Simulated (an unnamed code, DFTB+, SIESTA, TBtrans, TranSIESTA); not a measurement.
## Transport through Pt chain with one bond drawn out by 0.8 Å

A study of how the conductance of Pt chain with one bond drawn out by 0.8 Å changes with the level of theory. The current runs along the third cell vector; the first and last atoms are layers of the leads.

Main program and level: SIESTA 5.4.2, TranSIESTA 5.4.2, TBtrans 5.4.2, the unnamed code and DFTB+ 25.1; PBE, numerical atomic orbitals (DZP), PseudoDojo norm-conserving files converted to PSML; other levels are named step by step, in the first sound run; inputs show where later runs differ.

## (1) The structure

The cell holds 12 atoms: 12 Pt. Its edges and angles: a = 9.000 Å, b = 9.000 Å, c = 29.600 Å, α = 90.0°, β = 90.0°, γ = 90.0°. Regions: left electrode layer, 4 atoms (4 Pt); scattering region, 4 atoms (4 Pt); right electrode layer, 4 atoms (4 Pt). Vacuum lies along a and b. The structure's axis is c.

Structure file:

```xyz
12
Lattice="9.0000 0.0000 0.0000 0.0000 9.0000 0.0000 0.0000 0.0000 29.6000" Properties=species:S:1:pos:R:3
Pt    4.5000    4.5000    1.2000
Pt    4.5000    4.5000    3.6000
Pt    4.5000    4.5000    6.0000
Pt    4.5000    4.5000    8.4000
Pt    4.5000    4.5000   10.8000
Pt    4.5000    4.5000   13.2000
Pt    4.5000    4.5000   16.4000
Pt    4.5000    4.5000   18.8000
Pt    4.5000    4.5000   21.2000
Pt    4.5000    4.5000   23.6000
Pt    4.5000    4.5000   26.0000
Pt    4.5000    4.5000   28.4000
```

## (2) Bulk run of the lead

The half-infinite leads enter through self-energies, which come from the Hamiltonian of one bulk principal layer. This run also gives the lead's Fermi level, to which the junction is matched.

File ELEC.fdf:

```
SystemLabel ELEC
NumberOfAtoms 4
NumberOfSpecies 1
%block ChemicalSpeciesLabel
  1 78 Pt
%endblock ChemicalSpeciesLabel
LatticeConstant 1.0 Ang
%block LatticeVectors
  9.000000 0.000000 0.000000
  0.000000 9.000000 0.000000
  0.000000 0.000000 9.600000
%endblock LatticeVectors
AtomicCoordinatesFormat Ang
%block AtomicCoordinatesAndAtomicSpecies
  4.500000 4.500000 1.200000 1
  4.500000 4.500000 3.600000 1
  4.500000 4.500000 6.000000 1
  4.500000 4.500000 8.400000 1
%endblock AtomicCoordinatesAndAtomicSpecies
XC.Functional GGA
XC.Authors PBE
PAO.BasisSize DZP
PAO.EnergyShift 0.01 Ry
PAO.SplitNorm 0.15
Mesh.Cutoff 300 Ry
ElectronicTemperature 300 K
Spin non-polarized
MaxSCFIterations 200
SCF.MustConverge true
SCF.DM.Tolerance 0.0001
SCF.H.Tolerance 0.001 eV
SCF.Mixer.Method Pulay
SCF.Mixer.Weight 0.1
SCF.Mixer.History 10
WriteMullikenPop 1
%block kgrid.MonkhorstPack
  1 0 0 0.0
  0 1 0 0.0
  0 0 32 0.0
%endblock kgrid.MonkhorstPack
Diag.ParallelOverK true
TS.HS.Save true
```

Command:

```
OMP_NUM_THREADS=1 siesta ELEC.fdf > dzp.lead.out
```

The log of the run:

```text
[set-up: chosen lines alone; mixer, timer, moment and ruler lines and repeats of a warning are left out throughout]
                           *  WELCOME TO SIESTA  *
reinit: Reading from file ELEC.fdf
reinit: System Label: ELEC
Semicore shell(s) with  8 electrons included in the valence for Pt
%block PAO.Basis                 # Define Basis set
# WARNING: This information might be incomplete!
Pt                    5                    # Species label, number of l-shells
 n=5   0   1                         # n, l, Nzeta
   2.496
   1.000
 n=6   0   2                         # n, l, Nzeta
   6.393      4.658
   1.000      1.000
 n=5   1   1                         # n, l, Nzeta
   2.949
   1.000
 n=6   1   1                         # n, l, Nzeta
   6.393
   1.000
 n=5   2   2                         # n, l, Nzeta
   4.859      3.270
   1.000      1.000
%endblock PAO.Basis
siesta: System type = chain
initatomlists: Number of atoms, orbitals, and projectors:      4    76   128
redata: Spin configuration                          = none
redata: Mesh Cutoff                                 =   300.0000 Ry
redata: Max. number of SCF Iter                     =      200
Total number of electrons:    72.000000
siesta: k-grid: Number of k-points = 17
Attempting to read DM from file... Failed...
InitMesh: MESH = 96 x 96 x 108 = 995328
InitMesh: Mesh cutoff (required, used) =   300.000   314.456 Ry
[...]
iscf     Eharris(eV)        E_KS(eV)     FreeEng(eV)     dDmax    Ef(eV) dHmax(eV)
   scf:    1   -14132.247968   -14176.090556   -14176.102929  1.696860 -1.582071 17.333675
   scf:    2   -14193.560451   -14185.300978   -14185.312888  0.422734 -2.484288 12.521782
   scf:    3   -14199.364283   -14195.280868   -14195.293603  0.929639 -5.031446  0.633739
   scf:    4   -14194.998696   -14195.196903   -14195.210641  0.116628 -5.409321  1.305897
   scf:    5   -14195.354836   -14195.307029   -14195.320010  0.074716 -5.147998  0.053929
   scf:    6   -14195.301653   -14195.304767   -14195.317680  0.009261 -5.177463  0.193470
   scf:    7   -14195.307313   -14195.307150   -14195.320187  0.016472 -5.125247  0.034406
   scf:    8   -14195.307247   -14195.307204   -14195.320242  0.001101 -5.128727  0.017205
   scf:    9   -14195.307236   -14195.307226   -14195.320260  0.001209 -5.132867  0.000235
mix: Pulay -- inversion failed, > SVD [rank/size] 4 / 8
   scf:   10   -14195.307226   -14195.307226   -14195.320260  0.000014 -5.132911  0.000025
SCF Convergence by DM+H criterion
max |DM_out - DM_in|         :     0.0000143346
max |H_out - H_in|      (eV) :     0.0000253492
SCF cycle converged after 10 iterations
[...]
siesta: E_KS(eV) =           -14195.3072
[...]
Max    0.000000    constrained
[...]
siesta: Final energy (eV):
siesta:  Band Struct. =   -2453.604374
siesta:       Kinetic =    4072.750050
siesta:       Hartree =   10333.466874
siesta:         Edftu =       0.000000
siesta:       Eso     =       0.000000
siesta:    Ext. field =       0.000000
siesta:         Exch. =   -2427.946406
siesta:         Corr. =    -151.180756
siesta:     Bulk bias =       0.000000
siesta:   Exch.-corr. =   -2579.127161
siesta:  Ion-electron =  -25349.972919
siesta:       Ion-ion =    -672.424069
siesta:       Ekinion =       0.000000
siesta: D3 dispersion =       0.000000
siesta:         Total =  -14195.307226
siesta:         Fermi =      -5.132911
[...]
WARNING: BASIS_ENTHALPY and BASIS_HARRIS_ENTHALPY files are deprecated. They will be removed in future releases.
[...]
Mulliken Atomic Populations:
Atom #   charge [q] valence [e]  Species
     1    -0.000000   18.000000  Pt
     2    -0.000000   18.000000  Pt
     3     0.000000   18.000000  Pt
     4     0.000000   18.000000  Pt
--------------------
 Total     0.000000
[...]
InitMesh               1       0.023       0.023     0.31
[...]
Job completed
Job completed
```

Elapsed: 8.1 s, on 1 MPI rank of Intel Xeon 6975P-C (Granite Rapids), shared host; peak memory 0.29 GiB.

Numbers from this step:

| Quantity | Value |
| --- | --- |
| free energy | -14195.3203 eV |
| Fermi energy | -5.133 eV |
| orbitals | 76 |
| largest coupling past the next principal layer | 0 eV |

SIESTA lists orbital radii in bohr. The longest on the lead's atoms, 6.39 bohr, is 3.38 Å, so two such orbitals overlap up to 6.77 Å; the nearest atoms of layers two apart are 12.00 Å apart. The projectors of the pseudopotentials let the Hamiltonian reach a little farther than the overlap.

The open system couples each principal layer to its neighbours alone. The stored Hamiltonian has no element past the next layer.

## (3) Self-consistent junction, 0 V, case PBE, DZP

This step: PBE, numerical atomic orbitals (DZP), PseudoDojo norm-conserving files converted to PSML; open system by non-equilibrium Green functions (TranSIESTA 5.4.2).

Now the junction itself. A periodic cycle gives a start, then the density is found from Green functions with open boundaries, summed on a complex contour that starts below the deepest valence shell.

File DEV.fdf:

```
SystemLabel DEV
NumberOfAtoms 12
NumberOfSpecies 1
%block ChemicalSpeciesLabel
  1 78 Pt
%endblock ChemicalSpeciesLabel
LatticeConstant 1.0 Ang
%block LatticeVectors
  9.000000 0.000000 0.000000
  0.000000 9.000000 0.000000
  0.000000 0.000000 29.600000
%endblock LatticeVectors
AtomicCoordinatesFormat Ang
%block AtomicCoordinatesAndAtomicSpecies
  4.500000 4.500000 1.200000 1
  4.500000 4.500000 3.600000 1
  4.500000 4.500000 6.000000 1
  4.500000 4.500000 8.400000 1
  4.500000 4.500000 10.800000 1
  4.500000 4.500000 13.200000 1
  4.500000 4.500000 16.400000 1
  4.500000 4.500000 18.800000 1
  4.500000 4.500000 21.200000 1
  4.500000 4.500000 23.600000 1
  4.500000 4.500000 26.000000 1
  4.500000 4.500000 28.400000 1
%endblock AtomicCoordinatesAndAtomicSpecies
XC.Functional GGA
XC.Authors PBE
PAO.BasisSize DZP
PAO.EnergyShift 0.01 Ry
PAO.SplitNorm 0.15
Mesh.Cutoff 300 Ry
ElectronicTemperature 300 K
Spin non-polarized
MaxSCFIterations 200
SCF.MustConverge true
SCF.DM.Tolerance 0.002
SCF.H.Tolerance 0.03 eV
TS.SCF.DM.Tolerance 0.0001
TS.SCF.H.Tolerance 2.205e-04 Ry
SCF.Mixer.Method Pulay
SCF.Mixer.Weight 0.1
SCF.Mixer.History 10
WriteMullikenPop 1
%block kgrid.MonkhorstPack
  1 0 0 0.0
  0 1 0 0.0
  0 0 6 0.0
%endblock kgrid.MonkhorstPack
%block TS.Elecs
  Left
  Right
%endblock TS.Elecs
%block TS.Elec.Left
  HS ELEC.TSHS
  chemical-potential Left
  semi-inf-direction -A3
  electrode-position 1
  bulk true
  Eta 0.0001 eV
  Out-of-core true
  tbt.Out-of-core false
%endblock TS.Elec.Left
%block TS.Elec.Right
  HS ELEC.TSHS
  chemical-potential Right
  semi-inf-direction +A3
  electrode-position end -1
  bulk true
  Eta 0.0001 eV
  Out-of-core true
  tbt.Out-of-core false
%endblock TS.Elec.Right
%block TS.ChemPots
  Left
  Right
%endblock TS.ChemPots
%block TS.ChemPot.Left
  mu V/2
  contour.eq
    begin
      C-Left
      T-Left
    end
%endblock TS.ChemPot.Left
%block TS.Contour.C-Left
  part circle
  from -120.0 eV + V/2 to -10 kT + V/2
  points 40
  method g-legendre
%endblock TS.Contour.C-Left
%block TS.Contour.T-Left
  part tail
  from prev to inf
  points 10
  method g-fermi
%endblock TS.Contour.T-Left
%block TS.ChemPot.Right
  mu -V/2
  contour.eq
    begin
      C-Right
      T-Right
    end
%endblock TS.ChemPot.Right
%block TS.Contour.C-Right
  part circle
  from -120.0 eV - V/2 to -10 kT - V/2
  points 40
  method g-legendre
%endblock TS.Contour.C-Right
%block TS.Contour.T-Right
  part tail
  from prev to inf
  points 10
  method g-fermi
%endblock TS.Contour.T-Right
TS.Elecs.Neglect.Principal true
TS.Contours.Eq.Pole 2.5 eV
%block TS.Contours.nEq
  neq
%endblock TS.Contours.nEq
%block TS.Contour.nEq.neq
  part line
  from -|V|/2 - 5 kT to |V|/2 + 5 kT
  delta 0.02 eV
  method mid-rule
%endblock TS.Contour.nEq.neq
Diag.ParallelOverK true
SaveElectrostaticPotential true
DM.UseSaveDM true
SolutionMethod transiesta
TS.Voltage 0 eV
TS.SCF.dQ.Converge false
TS.Contours.nEq.Eta 0.005 eV
```

Command:

```
OMP_NUM_THREADS=1 siesta DEV.fdf > dzp.scf0.out
```

The log of the run:

```text
[set-up: chosen lines alone; mixer, timer, moment and ruler lines and repeats of a warning are left out throughout]
                           *  WELCOME TO SIESTA  *
reinit: Reading from file DEV.fdf
reinit: System Label: DEV
Semicore shell(s) with  8 electrons included in the valence for Pt
# WARNING: This information might be incomplete!
siesta: System type = chain
initatomlists: Number of atoms, orbitals, and projectors:     12   228   384
redata: Spin configuration                          = none
redata: Mesh Cutoff                                 =   300.0000 Ry
redata: Max. number of SCF Iter                     =      200
Total number of electrons:   216.000000
siesta: k-grid: Number of k-points = 4
ts: Voltage                                         =    0.0000 Volts
ts: Electronic temperature                          =  300.000000 K
ts: Solution method                                 =    BTD
ts:           >> Electrodes <<
ts: >> Left
ts:   Semi-infinite direction for electrode         = negative wrt. E3
ts:   Chemical shift                                =    0.000000 eV
ts:   Electronic temperature                        =  300.000000 K
ts:   Bulk H, S in electrode region                 =    T
ts: >> Right
ts:   Semi-infinite direction for electrode         = positive wrt. E3
ts:   Chemical shift                                =    0.000000 eV
ts:   Electronic temperature                        =  300.000000 K
ts:   Bulk H, S in electrode region                 =    T
ts:            >> Residual contour <<
ts:    Number of poles                              =   16
ts:          >> Equilibrium contour <<
 Left principal cell is perfect!
 Right principal cell is perfect!
Attempting to read DM, EDM from TSDE file... Failed...
Attempting to read DM from file... Failed...
transiesta: Initialization run using siesta
InitMesh: MESH = 96 x 96 x 320 = 2949120
InitMesh: Mesh cutoff (required, used) =   300.000   314.456 Ry
[...]
iscf     Eharris(eV)        E_KS(eV)     FreeEng(eV)     dDmax    Ef(eV) dHmax(eV)
   scf:    1   -42393.471570   -42525.251486   -42525.299682  2.126365 -1.662332 19.197204
   scf:    2   -42506.787714   -42533.782892   -42533.825756  0.750614 -2.310258 38.561042
   scf:    3   -42365.880550   -42462.271679   -42462.389296  0.362405 -1.925334 69.220195
   scf:    4   -41163.214133   -41953.340947   -41953.393382  2.185498 -3.314015153.299568
   scf:    5   -42594.626112   -42534.735863   -42534.921745  1.804536 -5.151749 24.462735
   scf:    6   -42416.364279   -42499.635071   -42499.822228  0.614004 -4.993280 47.936931
   scf:    7   -42492.590663   -42496.136184   -42496.323713  0.027589 -4.989727 48.596628
   scf:    8   -42563.528948   -42532.240189   -42532.412538  0.274593 -5.033827 36.434392
   scf:    9   -42568.035136   -42578.350883   -42578.428403  0.627704 -5.154399 11.670159
   scf:   10   -42583.549746   -42581.802045   -42581.872710  0.092499 -5.204945  7.078564
   scf:   11   -42583.094214   -42582.645492   -42582.714301  0.053891 -5.221564  4.974131
   scf:   12   -42583.857844   -42583.419895   -42583.486380  0.045108 -5.212438  4.105503
   scf:   13   -42579.151551   -42583.013147   -42583.074363  0.107538 -5.266839  4.665589
   scf:   14   -42576.234451   -42580.115797   -42580.176197  0.065412 -5.309381  9.268625
   scf:   15   -42581.791834   -42580.983045   -42581.044566  0.017867 -5.310922  8.275159
   scf:   16   -42585.313362   -42584.013588   -42584.077815  0.080730 -5.267120  2.675293
   scf:   17   -42583.922145   -42584.167061   -42584.233003  0.053697 -5.240811  1.121966
   scf:   18   -42583.975611   -42584.087539   -42584.154536  0.023884 -5.234418  1.894971
   scf:   19   -42583.920792   -42584.216229   -42584.281278  0.064524 -5.250800  1.363419
   scf:   20   -42584.264440   -42584.286504   -42584.352813  0.025193 -5.234578  0.241301
   scf:   21   -42584.288317   -42584.287707   -42584.354022  0.002025 -5.234412  0.160992
   scf:   22   -42584.287565   -42584.288255   -42584.354604  0.002558 -5.234896  0.091618
   scf:   23   -42584.286943   -42584.287895   -42584.354953  0.002685 -5.231104  0.090046
   scf:   24   -42584.287156   -42584.287660   -42584.355121  0.001521 -5.233444  0.026752
SCF Convergence by DM+H criterion
max |DM_out - DM_in|         :     0.0015205931
max |H_out - H_in|      (eV) :     0.0267523355
SCF cycle converged after 24 iterations
[...]
*  WELCOME TO TRANSIESTA  *
[...]
transiesta: Charge distribution, target =    216.00000
Total charge                  [Q]  :    216.00000
Device                        [D]  :     71.19219
Left                          [E1] :    71.24621
Left                 / device [C1] :     0.77622
Right                         [E2] :    71.24543
Right                / device [C2] :     0.77619
Other                         [O]  :      0.76377
Excess charge                [dQ]  : -5.40012E-13
[... further lines left out ...]
ts-q:    71.244    71.246     0.795    71.245     0.795  0.895E-01
ts-scf:    4   -52454.095917   -52454.290995   -52454.290995  0.015547 -5.233444  0.873421
ts-q:    71.078    71.246     0.785    71.245     0.786 -0.951E-01
ts-scf:    5   -52450.542067   -52452.492079   -52452.492079  0.026493 -5.233444  1.162601
ts-q:    71.124    71.246     0.786    71.245     0.786 -0.487E-01
ts-scf:    6   -52453.032803   -52452.760684   -52452.760684  0.009770 -5.233444  0.561260
ts-q:    71.167    71.246     0.786    71.245     0.786 -0.545E-02
ts-scf:    7   -52453.209123   -52452.985266   -52452.985266  0.009961 -5.233444  0.023553
ts-q:    71.181    71.246     0.787    71.245     0.787  0.100E-01
ts-scf:    8   -52453.090858   -52453.037716   -52453.037716  0.005748 -5.233444  0.147195
ts-q:    71.164    71.246     0.787    71.245     0.787 -0.693E-02
ts-scf:    9   -52452.836657   -52452.938726   -52452.938726  0.003282 -5.233444  0.062492
ts-q:    71.175    71.246     0.787    71.245     0.787  0.390E-02
ts-scf:   10   -52453.097072   -52453.017529   -52453.017529  0.001224 -5.233444  0.060791
ts-q:    71.169    71.246     0.787    71.245     0.787 -0.210E-02
ts-scf:   11   -52452.937087   -52452.977703   -52452.977703  0.000873 -5.233444  0.003951
ts-q:    71.174    71.246     0.787    71.245     0.787  0.321E-02
ts-scf:   12   -52453.049678   -52453.013460   -52453.013460  0.000935 -5.233444  0.055531
ts-q:    71.169    71.246     0.787    71.245     0.787 -0.144E-02
ts-scf:   13   -52452.948367   -52452.981207   -52452.981207  0.000629 -5.233444  0.006062
ts-q:    71.169    71.246     0.787    71.245     0.787 -0.192E-02
ts-scf:   14   -52452.975502   -52452.978382   -52452.978382  0.000137 -5.233444  0.001660
ts-q:    71.169    71.246     0.787    71.245     0.787 -0.183E-02
ts-scf:   15   -52452.979155   -52452.978764   -52452.978764  0.000026 -5.233444  0.000182
SCF Convergence by DM+H criterion
max |DM_out - DM_in|         :     0.0000264397
max |H_out - H_in|      (eV) :     0.0001817127
     Q(TS) - Q(dev)          :    -0.0018283367
SCF cycle converged after 15 iterations
[...]
siesta: E_KS(eV) =           -42584.9327
[...]
Max    0.844017    constrained
[...]
Max    0.631353    constrained
[...]
transiesta: Charge distribution, target =    216.00000
Total charge                  [Q]  :    215.99817
Device                        [D]  :     71.16902
Left                          [E1] :    71.24621
Left                 / device [C1] :     0.78676
Right                         [E2] :    71.24543
Right                / device [C2] :     0.78698
Other                         [O]  :      0.76377
Excess charge                [dQ]  : -1.82834E-03
[...]
siesta: Final energy (eV):
siesta:  Band Struct. =   -7362.220199
siesta:       Kinetic =   12218.958998
siesta:       Hartree =   30681.976978
siesta:         Edftu =       0.000000
siesta:       Eso     =       0.000000
siesta:    Ext. field =       0.000000
siesta:         Exch. =   -7282.966741
siesta:         Corr. =    -453.047216
siesta:     Bulk bias =       0.000000
siesta:   Exch.-corr. =   -7736.013957
siesta:  Ion-electron =  -75417.099020
siesta:       Ion-ion =   -2332.755712
siesta:       Ekinion =       0.000000
siesta: D3 dispersion =       0.000000
siesta:         Total =  -42584.932714
ts:         E-dN  =       0.000000
ts:     Band Stru =   -2451.034768
ts:       Kinetic =    4081.562528
ts:      Ion-elec =  -77147.748599
ts:         Total =  -52452.978764
siesta:         Fermi =      -5.233444
siesta: Atomic forces (eV/Ang):
siesta:      1    0.000000   -0.000000   -0.072787
siesta:      2   -0.000000   -0.000000    0.092746
siesta:      3   -0.000000   -0.000000    0.159250
siesta:      4   -0.000000    0.000000    0.844017
siesta:      5   -0.000000   -0.000000   -0.629824
siesta:      6    0.000000   -0.000000    0.491913
siesta:      7   -0.000000    0.000000   -0.491835
siesta:      8    0.000000   -0.000000    0.631353
siesta:      9    0.000000   -0.000000   -0.842640
siesta:     10   -0.000000   -0.000000   -0.158821
siesta:     11    0.000000   -0.000000   -0.094208
siesta:     12   -0.000000   -0.000000    0.070835
siesta: ----------------------------------------
siesta:    Tot    0.000000   -0.000000   -0.000002
[...]
WARNING: BASIS_ENTHALPY and BASIS_HARRIS_ENTHALPY files are deprecated. They will be removed in future releases.
[...]
Mulliken Atomic Populations:
Atom #   charge [q] valence [e]  Species
     1    -0.000887   18.000887  Pt
     2    -0.005560   18.005560  Pt
     3     0.010603   17.989397  Pt
     4    -0.025627   18.025627  Pt
     5    -0.023916   18.023916  Pt
     6     0.046098   17.953902  Pt
     7     0.046067   17.953933  Pt
     8    -0.024141   18.024141  Pt
     9    -0.025600   18.025600  Pt
    10     0.010946   17.989054  Pt
    11    -0.005348   18.005348  Pt
    12    -0.000806   18.000806  Pt
--------------------
 Total     0.001828
[...]
dhscf: Vacuum level (max, mean) =    0.149914    0.096393 eV
[...]
InitMesh               1       0.033       0.033     0.05
[...]
Job completed
Job completed
```

Run time: 66 s. Hardware: 1 MPI rank; peak memory 0.56 GiB.

Numbers from this step:

| Property | Result |
| --- | --- |
| orbitals | 228 |
| excess charge of the open region | -0.00183 e |

The open region is not held to a fixed charge; it ends 0.0018 electron under neutrality, which is small.

(Part 1 of 4 ends here.)

[Logs are printed without paths, hosts, clocks, repeated set-up lines and the standing remarks that a program may print on its own settings, such as how far it seeks lower states.]

[Hosts, paths, dates, database ids (printed as entryN), source tags and the programs' standing remarks are cut or masked in the printed files.]

[The hand estimate by Mott's formula is printed only where it lies within 25 % of the full integral.]
